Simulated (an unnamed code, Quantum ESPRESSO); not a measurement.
# H (I4/mmm): from the cell to the phonon bands, part 4 of 5

How does H (I4/mmm) vibrate, and is this structure a minimum?

Quantum ESPRESSO 7.5; DFT LDA, scalar-relativistic, plane waves, PseudoDojo norm-conserving pseudopotentials.

So far. Step 7 (Interpolated phonon bands): The path dips to 206i cm⁻¹. Step 9 (Zone-centre analysis): The rule moves no optical mode by more than 0.1 cm⁻¹.

### Step 13. A second program

A second program on the same cell, potentials, cutoff and meshes tests the implementation of the phonon response, not its convergence. Its field response is summed in its own way. Its k mesh is centred on Γ.

This step: DFT LDA, scalar-relativistic, plane waves, PseudoDojo norm-conserving pseudopotentials (unnamed code).

Contents of input.yaml:

```yaml
crystal:
  lattice:
    - [-1.405886566, 1.405886566, 1.928668408]
    - [1.405886566, -1.405886566, 1.928668408]
    - [1.405886566, 1.405886566, -1.928668408]
  atoms:
    - { symbol: H, position: [0.9001808384, 0.9001808384, 0.0] }
    - { symbol: H, position: [0.0998191616, 0.0998191616, 0.0] }
kpoints:
  mp_grid: { grid: [12, 12, 12] }
hamiltonian:
  xc: lda
  pseudopotentials: { kind: nc, accuracy: standard }
scf:
  occupations: { method: fixed }
output:
  eigenvalues: true
basis:
  ecutwfc: 1006.821
phonons:
  method: dfpt
  dielectric: true
  rigid_motions: translations
  qmesh: [6, 6, 6]
  temperatures: { t_max: 1000, t_step: 50 }
  qpath:
    path:
      - [[0.0, 0.0, 0.0], [0.0, 0.0, 0.5], [0.25, 0.25, 0.25], [0.0, 0.5, 0.0], [0.0, 0.0, 0.0], [0.5, 0.5, -0.5], [0.38283895, 0.61716105, -0.38283895]]
      - [[-0.38283895, 0.38283895, 0.38283895], [0.0, 0.0, 0.0]]
      - [[0.0, 0.0, 0.5], [-0.2656779, 0.2656779, 0.5]]
      - [[0.5, 0.5, -0.2656779], [0.5, 0.5, -0.5]]
    npoints: 12
```

On the command line:

```bash
dft run input.yaml --threads 4 --pin off --max-ram 8192MiB --backend cpu --events-out ev --progress --plain --runs-dir out
```

Numbers of over 12 decimals in the logs are rounded to 6 here.

The log of the run:

```text
Warning: basis.ecutwfc = 1006.821 eV is below the records' recommended 1006.821291 eV, and the density's cutoff is lower with it unless basis.ecutrho_ratio is high enough to keep the records' density cutoff: compare with a run at a higher cutoff
Engine: dft, aarch64-unknown-linux-gnu
Pseudopotentials: kind: nc
Pseudopotential: H, nc, valence charge 1, recommended cutoff 1006.821291 eV (normal), H.nc.paw (PseudoDojo's, or run here from an input of PseudoDojo's; its table is named by hamiltonian.pseudopotentials.accuracy)
Functional definition: SPW92
  exchange = slater_x
  correlation = pw_c
Crystal: 2 atoms, lattice volume = 15.248 Å³
Basis set: ecut = 1006.821 eV, 1097 PW (Γ), exchange–correlation on 60×60×60 points (8 copies of the dense FFT grid, shifted against one another)
Bands: 5, of which v1, the nominal top of the filled ones, is band 1 counted from 1 (0 counted from 0)
Symmetry: 16 space group operations
k-points: 476 of 1728 (irreducible under 2 space group operations, time reversal used)
Non-local potential: H, projectors of the file, l = 0: 2, l = 1: 1
Initial density: superposition of atomic densities (chi_scale 0.1, normalization cell)
Initial wavefunctions: pseudopotential atomic-orbital guess
Functional: x = slater, c = lda
SCF iter   1: F=—  HF=-31.559831 eV  |F-HF|=—  |Δ(HF+E_count)|=         —  Δρ=1.07e-1  dr2=1.25e0  ethr=3.10e-3  ⟨swp⟩=3.9  Hψ=19022  notcnv=0  defer=742
preconditioner: auto → none  [insulator: Δε(μ)=8.649 eV  Ē_g=19.748 eV  n_scr=0 (ndim 8)  ℏωp=13.4 eV  f_vac=0.000  ε∞_Penn≈1.5]
SCF iter   2: F=—  HF=-31.137217 eV  |F-HF|=—  |Δ(HF+E_count)|=   4.23e-1  Δρ=3.94e-2  dr2=1.75e-1  ethr=3.10e-3  ⟨swp⟩=3.2  Hψ=7717  notcnv=0  defer=940
SCF iter   3: F=—  HF=-31.067187 eV  |F-HF|=—  |Δ(HF+E_count)|=   7.00e-2  Δρ=1.20e-3  dr2=8.73e-5  ethr=3.10e-3  ⟨swp⟩=3.0  Hψ=4100  notcnv=0  defer=943
SCF iter   4: F=—  HF=-31.067181 eV  |F-HF|=—  |Δ(HF+E_count)|=   6.61e-6  Δρ=1.48e-4  dr2=2.84e-6  ethr=4.36e-6  ⟨swp⟩=2.8  Hψ=3653  notcnv=0  defer=949
SCF iter   5: F=—  HF=-31.067181 eV  |F-HF|=—  |Δ(HF+E_count)|=   6.20e-7  Δρ=1.04e-5  dr2=9.88e-9  ethr=1.42e-7  ⟨swp⟩=1.7  Hψ=2723  notcnv=0  defer=375
SCF iter   6: F=—  HF=-31.067181 eV  |F-HF|=—  |Δ(HF+E_count)|=   9.53e-8  Δρ=1.05e-6  dr2=6.67e-11  ethr=5.00e-12  ⟨swp⟩=7.5  Hψ=13563  notcnv=0
SCF iter   7: F=-31.067181 eV  HF=-31.067181 eV  |F-HF|=4.58e-13  |Δ(HF+E_count)|=  1.44e-11  Δρ=1.19e-7  dr2=1.55e-12  ethr=3.34e-12  ⟨swp⟩=3.6  Hψ=7164  notcnv=0
SCF 1 converged in 7 iterations: F = -31.067181 eV  dr2 = 1.55e-12
NSCF: frozen V_eff on 2 k-points
DFPT response loops at Γ: preconditioner auto → none (the input reference at scf.mixing.eps_inf says where Resta's filter doesn't serve); β = 0.50; Broyden in place of MSR1
NSCF: frozen V_eff on 163 k-points
NSCF: frozen V_eff on 1872 k-points
DFPT response loops at q = (0, 0, 0.166667) (fractional): mixed as the last ones told, above
NSCF: frozen V_eff on 1872 k-points
DFPT response loops at q = (0, 0, 0.333333) (fractional): mixed as the last ones told, above
NSCF: frozen V_eff on 952 k-points
DFPT response loops at q = (0, 0, -0.5) (fractional): mixed as the last ones told, above
NSCF: frozen V_eff on 1872 k-points
DFPT response loops at q = (0, 0.166667, 0) (fractional): mixed as the last ones told, above
NSCF: frozen V_eff on 3456 k-points
DFPT response loops at q = (0, 0.166667, 0.166667) (fractional): mixed as the last ones told, above
NSCF: frozen V_eff on 3456 k-points
DFPT response loops at q = (0, 0.166667, 0.333333) (fractional): mixed as the last ones told, above
NSCF: frozen V_eff on 1872 k-points
DFPT response loops at q = (0, 0.333333, 0) (fractional): mixed as the last ones told, above
NSCF: frozen V_eff on 3456 k-points
DFPT response loops at q = (0, 0.333333, 0.166667) (fractional): mixed as the last ones told, above
NSCF: frozen V_eff on 3456 k-points
DFPT response loops at q = (0, 0.333333, 0.333333) (fractional): mixed as the last ones told, above
NSCF: frozen V_eff on 3456 k-points
DFPT response loops at q = (0, 0.333333, -0.166667) (fractional): mixed as the last ones told, above
NSCF: frozen V_eff on 952 k-points
DFPT response loops at q = (0, -0.5, 0) (fractional): mixed as the last ones told, above
NSCF: frozen V_eff on 3456 k-points
DFPT response loops at q = (0, -0.5, 0.166667) (fractional): mixed as the last ones told, above
NSCF: frozen V_eff on 3456 k-points
DFPT response loops at q = (0.166667, 0.166667, 0.166667) (fractional): mixed as the last ones told, above
NSCF: frozen V_eff on 1752 k-points
DFPT response loops at q = (0.166667, 0.166667, 0.333333) (fractional): mixed as the last ones told, above
NSCF: frozen V_eff on 1020 k-points
DFPT response loops at q = (0.166667, 0.166667, -0.166667) (fractional): mixed as the last ones told, above
NSCF: frozen V_eff on 1752 k-points
DFPT response loops at q = (0.166667, 0.333333, 0.166667) (fractional): mixed as the last ones told, above
NSCF: frozen V_eff on 1872 k-points
DFPT response loops at q = (0.166667, 0.333333, -0.333333) (fractional): mixed as the last ones told, above
NSCF: frozen V_eff on 1872 k-points
DFPT response loops at q = (0.166667, -0.5, -0.5) (fractional): mixed as the last ones told, above
NSCF: frozen V_eff on 3456 k-points
DFPT response loops at q = (0.166667, -0.5, -0.333333) (fractional): mixed as the last ones told, above
NSCF: frozen V_eff on 1872 k-points
DFPT response loops at q = (0.166667, -0.333333, 0.333333) (fractional): mixed as the last ones told, above
NSCF: frozen V_eff on 3456 k-points
DFPT response loops at q = (0.166667, -0.333333, -0.5) (fractional): mixed as the last ones told, above
NSCF: frozen V_eff on 1020 k-points
DFPT response loops at q = (0.166667, -0.166667, 0.166667) (fractional): mixed as the last ones told, above
NSCF: frozen V_eff on 1872 k-points
DFPT response loops at q = (0.166667, -0.166667, 0.333333) (fractional): mixed as the last ones told, above
NSCF: frozen V_eff on 1872 k-points
DFPT response loops at q = (0.166667, -0.166667, -0.5) (fractional): mixed as the last ones told, above
NSCF: frozen V_eff on 1020 k-points
DFPT response loops at q = (0.333333, 0.333333, -0.333333) (fractional): mixed as the last ones told, above
NSCF: frozen V_eff on 1872 k-points
DFPT response loops at q = (0.333333, -0.5, -0.5) (fractional): mixed as the last ones told, above
NSCF: frozen V_eff on 1020 k-points
DFPT response loops at q = (0.333333, -0.333333, 0.333333) (fractional): mixed as the last ones told, above
NSCF: frozen V_eff on 1872 k-points
[...]
4071.85      1             0.0000
  optical modes at Γ + LO–TO along q̂ = [1.0000, 0.0000, 0.0000]:
      ω (cm⁻¹)  modes    IR ((D/Å)²/amu)
        215.09      2             0.0000
       4071.85      1             0.0000
  optical modes at Γ + LO–TO along q̂ = [0.0000, 1.0000, 0.0000]:
      ω (cm⁻¹)  modes    IR ((D/Å)²/amu)
        215.09      2             0.0000
       4071.85      1             0.0000
  optical modes at Γ + LO–TO along q̂ = [0.0000, 0.0000, 1.0000]:
      ω (cm⁻¹)  modes    IR ((D/Å)²/amu)
        215.09      2             0.0000
       4071.85      1             0.0000
--- Phonons (arbitrary-q DFPT): 30 irreducible q on the 6×6×6 mesh ---
  q = [0.0000, 0.0000, 0.0000] (star 1, of the zone-centre solve; hermiticity 2.71e-9, symmetrization 1.35e-9): -0.00 -0.00 0.00 215.09 215.09 4071.85
  q = [0.0000, 0.0000, 0.1667] (star 4, 2 solved perturbations in 1446 linear systems a pass and spin channel, the states on 936 of 1728 k-point pairs; hermiticity 1.10e-9, symmetrization 1.61e-15): 121.71 136.42 171.09 172.84 244.99 4078.19
  q = [0.0000, 0.0000, 0.3333] (star 4, 2 solved perturbations in 1446 linear systems a pass and spin channel, the states on 936 of 1728 k-point pairs; hermiticity 1.91e-9, symmetrization 1.60e-15): -143.34 229.04 239.93 289.98 297.40 4090.88
  q = [0.0000, 0.0000, -0.5000] (star 2, 2 solved perturbations in 756 linear systems a pass and spin channel, the states on 476 of 1728 k-point pairs; hermiticity 1.36e-15, symmetrization 1.59e-15): -206.13 260.61 271.48 321.09 332.06 4097.22
  q = [0.0000, 0.1667, 0.0000] (star 8, 3 solved perturbations on 936 of 1728 k-point pairs; hermiticity 4.33e-9, symmetrization 1.61e-15): 97.78 98.56 178.96 189.97 237.02 4078.56
  q = [0.0000, 0.1667, 0.1667] (star 16, 3 solved perturbations on 1728 of 1728 k-point pairs: no pair is spared here; hermiticity 3.88e-9, symmetrization 1.60e-15): 106.99 182.38 193.71 256.37 275.84 4087.63
  q = [0.0000, 0.1667, 0.3333] (star 16, 3 solved perturbations on 1728 of 1728 k-point pairs: no pair is spared here; hermiticity 3.55e-9, symmetrization 1.59e-15): -160.39 246.11 265.08 292.49 318.25 4097.19
  q = [0.0000, 0.3333, 0.0000] (star 8, 3 solved perturbations on 936 of 1728 k-point pairs; hermiticity 3.79e-9, symmetrization 1.60e-15): 125.83 168.17 168.89 268.29 298.55 4091.07
  q = [0.0000, 0.3333, 0.1667] (star 16, 3 solved perturbations on 1728 of 1728 k-point pairs: no pair is spared here; hermiticity 4.84e-9, symmetrization 1.59e-15): 74.75 210.51 223.42 255.95 326.31 4097.05
  q = [0.0000, 0.3333, 0.3333] (star 8, 2 solved perturbations in 2664 linear systems a pass and spin channel, the states on 1728 of 1728 k-point pairs; hermiticity 4.39e-9, symmetrization 1.59e-15): -81.68 221.09 251.60 292.55 300.77 4100.59
  q = [0.0000, 0.3333, -0.1667] (star 8, 2 solved perturbations in 2664 linear systems a pass and spin channel, the states on 1728 of 1728 k-point pairs; hermiticity 4.93e-9, symmetrization 1.60e-15): 136.27 177.55 198.85 204.69 255.19 4088.73
  q = [0.0000, -0.5000, 0.0000] (star 4, 3 solved perturbations on 476 of 1728 k-point pairs; hermiticity 4.23e-9, symmetrization 1.59e-15): 75.85 192.81 195.22 282.57 336.40 4096.95
  q = [0.0000, -0.5000, 0.1667] (star 16, 3 solved perturbations on 1728 of 1728 k-point pairs: no pair is spared here; hermiticity 3.99e-9, symmetrization 1.59e-15): 116.52 190.65 225.61 239.78 315.12 4097.65
  q = [0.1667, 0.1667, 0.1667] (star 8, 2 solved perturbations in 2664 linear systems a pass and spin channel, the states on 1728 of 1728 k-point pairs; hermiticity 3.43e-9, symmetrization 1.60e-15): 129.70 215.34 230.22 258.46 305.62 4093.44
  q = [0.1667, 0.1667, 0.3333] (star 4, 2 solved perturbations in 1386 linear systems a pass and spin channel, the states on 876 of 1728 k-point pairs; hermiticity 5.26e-9, symmetrization 1.59e-15): -63.12 252.63 262.65 284.19 311.34 4096.45
  q = [0.1667, 0.1667, -0.1667] (star 2, 2 solved perturbations in 804 linear systems a pass and spin channel, the states on 510 of 1728 k-point pairs; hermiticity 7.90e-9, symmetrization 1.60e-15): 140.56 140.56 166.03 166.03 183.34 4087.62
  q = [0.1667, 0.3333, 0.1667] (star 8, 3 solved perturbations on 876 of 1728 k-point pairs; hermiticity 6.09e-9, symmetrization 1.59e-15): 159.92 204.84 237.95 272.88 310.54 4096.38
  q = [0.1667, 0.3333, -0.3333] (star 8, 3 solved perturbations on 936 of 1728 k-point pairs; hermiticity 7.84e-9, symmetrization 1.59e-15): 81.82 166.32 189.25 196.45 282.13 4100.90
  q = [0.1667, -0.5000, -0.5000] (star 8, 3 solved perturbations on 936 of 1728 k-point pairs; hermiticity 6.98e-9, symmetrization 1.58e-15): -70.55 195.29 214.60 229.67 331.27 4105.64
  q = [0.1667, -0.5000, -0.3333] (star 8, 2 solved perturbations in 2664 linear systems a pass and spin channel, the states on 1728 of 1728 k-point pairs; hermiticity 6.25e-9, symmetrization 1.58e-15): -108.92 131.20 220.55 256.02 313.17 4110.65
  q = [0.1667, -0.3333, 0.3333] (star 8, 3 solved perturbations on 936 of 1728 k-point pairs; hermiticity 7.37e-9, symmetrization 1.59e-15): 61.41 188.56 197.08 244.46 315.57 4098.05
  q = [0.1667, -0.3333, -0.5000] (star 16, 3 solved perturbations on 1728 of 1728 k-point pairs: no pair is spared here; hermiticity 4.06e-9, symmetrization 1.58e-15): -158.52 184.36 238.34 280.48 318.93 4109.12
  q = [0.1667, -0.1667, 0.1667] (star 4, 3 solved perturbations on 510 of 1728 k-point pairs; hermiticity 2.63e-9, symmetrization 1.38e-15): 133.30 155.68 172.58 228.73 246.92 4084.75
  q = [0.1667, -0.1667, 0.3333] (star 8, 3 solved perturbations on 936 of 1728 k-point pairs; hermiticity 2.61e-9, symmetrization 1.59e-15): -132.06 214.05 230.29 271.39 303.02 4098.10
  q = [0.1667, -0.1667, -0.5000] (star 4, 2 solved perturbations in 1446 linear systems a pass and spin channel, the states on 936 of 1728 k-point pairs; hermiticity 1.89e-9, symmetrization 1.58e-15): -202.64 252.57 257.51 296.05 316.12 4104.86
  q = [0.3333, 0.3333, -0.3333] (star 2, 2 solved perturbations in 804 linear systems a pass and spin channel, the states on 510 of 1728 k-point pairs; hermiticity 8.64e-9, symmetrization 1.57e-15): -120.13 -120.13 238.63 238.63 304.34 4116.74
  q = [0.3333, -0.5000, -0.5000] (star 8, 3 solved perturbations on 936 of 1728 k-point pairs; hermiticity 4.19e-9, symmetrization 1.57e-15): -162.29 -131.97 253.98 270.67 329.95 4122.46
  q = [0.3333, -0.3333, 0.3333] (star 4, 3 solved perturbations on 510 of 1728 k-point pairs; hermiticity 2.64e-9, symmetrization 6.21e-15): -131.21 53.74 231.09 302.15 306.06 4113.47
  q = [0.3333, -0.3333, -0.5000] (star 4, 2 solved perturbations in 1446 linear systems a pass and spin channel, the states on 936 of 1728 k-point pairs; hermiticity 1.58e-9, symmetrization 1.57e-15): -195.76 -51.25 263.06 286.19 326.15 4121.56
  q = [-0.5000, -0.5000, -0.5000] (star 1, 2 solved perturbations in 443 linear systems a pass and spin channel, the states on 280 of 1728 k-point pairs; hermiticity 3.57e-15, symmetrization 1.56e-15): -192.38 -192.38 272.21 272.21 343.90 4130.63
  sum rule: each row above includes the acoustic sum rule's correction from the zone centre's row sums; it moved no ω² by more than (2.01 cm⁻¹)²
  mesh force constants: q→R imaginary residual 0.00e0; ASR residual 1.493e-5 → 0.000e0 eV/Å²; symmetrization residual 7.105e-15 eV/Å²
  interpolated dispersion: 112 rows × 6 modes
  density of states and harmonic sums: on the 30×30×36 q-mesh, interpolated from the force constants of a 6×6×6 supercell (no non-analytic term)
  largest difference from the sums on the solved wave vectors: F 3.94e-3 eV, S 4.03e-6 and C_V 1.27e-6 eV/K
  zero-point energy: 0.316754 eV/cell   skipped modes (ω ≤ 0): 4099, of them read as no rigid motion or as one in doubt: 4096 (5.347e-1 modes/cell left out, lowest -206.13 cm⁻¹)   left out of the sums: 8.91e-2 of the cell's modes: C_V's classical limit lies that fraction below 3 k_B per atom; for a crystal, a wire or a layer, F and S can be off by more, and a phonons.interpolated_qmesh denser along its periods is the remedy for the sampling
[key lines of the parts left out:]
SCF converged after 7 iterations
Free energy (F): -31.067181 eV
Fermi energy:    -6.115176 eV
```

Elapsed: 2.5 min, on 4 threads of Arm Neoverse V1, shared host; peak memory 0.97 GiB.

Read from the output:

```
sum-rule residual before enforcement                         : 1.49e-5 eV/Å²
miss of the charge sum rule                                  : 2.07e-6 e
share of modes beyond 3i cm⁻¹ on the dense interpolated mesh : 0.089
```

### Step 14. The two compared: QE PseudoDojo and the unnamed code, PseudoDojo

Numbers from this step:

| Property | Result |
| --- | --- |
| root-mean-square difference | 0.04 cm⁻¹ |
| largest difference | 0.18 cm⁻¹ |
| root-mean-square difference on the path | 0.1 cm⁻¹ |
| largest difference on the path | 0.2 cm⁻¹ |

The 12 of 123 modes that differ most. Frequencies side by side:

```csv
q (reciprocal lattice),mode,QE PseudoDojo (cm⁻¹),"unnamed code, PseudoDojo (cm⁻¹)"
0 0 0.1667,3,171,171.1
0 0 0.3333,2,229.1,229
0 0 -0.5,2,260.7,260.6
0 0.1667 0,3,178.9,179
0 0.3333 0,2,168.2,168.2
0 -0.5 0,1,75.95,75.85
0 -0.5 0,2,192.9,192.8
0.1667 0.1667 -0.1667,5,183.2,183.3
0.1667 0.3333 -0.3333,4,196.5,196.4
0.1667 -0.5 -0.5,1,-70.47,-70.55
0.1667 -0.5 -0.5,3,214.7,214.6
0.1667 -0.3333 0.3333,2,188.6,188.6
```

The two runs side by side. Further quantities:

```csv
quantity,QE PseudoDojo,"unnamed code, PseudoDojo"
mean ε∞,2.015,2.015
"largest Born charge in size (e; the first before, the second after the charge sum rule)",0,0
```

The interpolated bands of the two lie on top of each other.

At the solved wavevectors the largest difference (acoustic modes at Γ apart) is 0.004 % of the highest mode.

[end of part 4 of 5]

[Host names and launcher messages were left out of these logs when they were recorded.]

[Logs are printed without paths, hosts, clocks, repeated set-up lines and the standing remarks that a program may print on its own settings, such as how far it seeks lower states.]

[Hosts, paths, dates, database ids (printed as entryN), source tags and the programs' standing remarks are cut or masked in the printed files.]
